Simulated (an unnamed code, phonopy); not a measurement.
# LiY (hypothetical): pressure against volume, fitted and tested on a withheld row

System: LiY (hypothetical), 1 Y and 1 Li in the cell, space group Pm-3m. From the study “LiY (hypothetical, Pm-3m): phonons against volume”.

Method: DFT PBEsol, scalar-relativistic, plane waves, PAW (unnamed code). Settings shared by all rows: cutoff 420 eV.

The table, with one value held back:

| volume (Å³/atom) | pressure (GPa) |
| --- | --- |
| 24.196 | 1.054 |
| 24.57 | ? |
| 24.945 | 0.009 |
| 25.319 | -0.464 |
| 25.693 | -0.905 |
| 26.192 | -1.450 |

**Question.** Fit the rows given and predict the pressure at volume = 24.57 Å³/atom.

**Law.** The bulk modulus is B = −dP/d ln V, and it changes with volume, so the pressure is fitted as a parabola in u = ln(V/25.319). In symbols, P = c0 + c1 u + c2 u², with pressure in GPa.

**Fit.** Least squares on 5 rows gives c0 = -0.46365, c1 = -30.9541 and c2 = 55.0159.

| volume (Å³/atom) | u | computed | fit | computed − fit |
| --- | --- | --- | --- | --- |
| 24.196 | -0.045368 | 1.054 | 1.0539 | 0.0001 |
| 24.945 | -0.014882 | 0.009 | 0.0092 | -0.0002 |
| 25.319 | 0 | -0.464 | -0.4637 | -0.0004 |
| 25.693 | 0.014663 | -0.905 | -0.9057 | 0.0007 |
| 26.192 | 0.033899 | -1.450 | -1.4497 | -0.0003 |

At V = 25.319, where u = 0, the slope gives B = −dP/d ln V = 31 GPa. The fit crosses zero pressure at u = -0.0146, V = 24.95 Å³/atom.

**Prediction.** At volume = 24.57 Å³/atom, u = -0.030029, so the law predicts 0.5155 GPa. The computed value is 0.514 GPa, 0.0015 below the prediction (0.3 % of it). The row lies between fitted rows, so this is an interpolation. The miss is 3.8 times the rms residual of the fit, 0.0004.

Wall times in the study that this comes from, which may hold more runs than are used here (unnamed code, PBEsol, LiY, 2 atoms, cutoff 420 eV), all on 4 threads of Arm Neoverse V2, shared host:

| run | k-mesh | q-mesh | runs | wall time |
| --- | --- | --- | --- | --- |
| SCF | 6×6×6 | – | 1 | 0.3 s |
| cell relaxation | 12×12×12 | – | 3 | 1.5 to 2.4 s each |
| DFPT phonons | 12×12×12 | 4×4×4 | 6 | 2.8 to 3 min each |
| SCF | 12×12×12 | – | 5 | 0.65 to 0.69 s each |

[Hosts, paths, dates, database ids (printed as entryN), source tags and the programs' standing remarks are cut or masked in the printed files.]

[A step with changed settings may run another functional than the one named; its input shows which.]
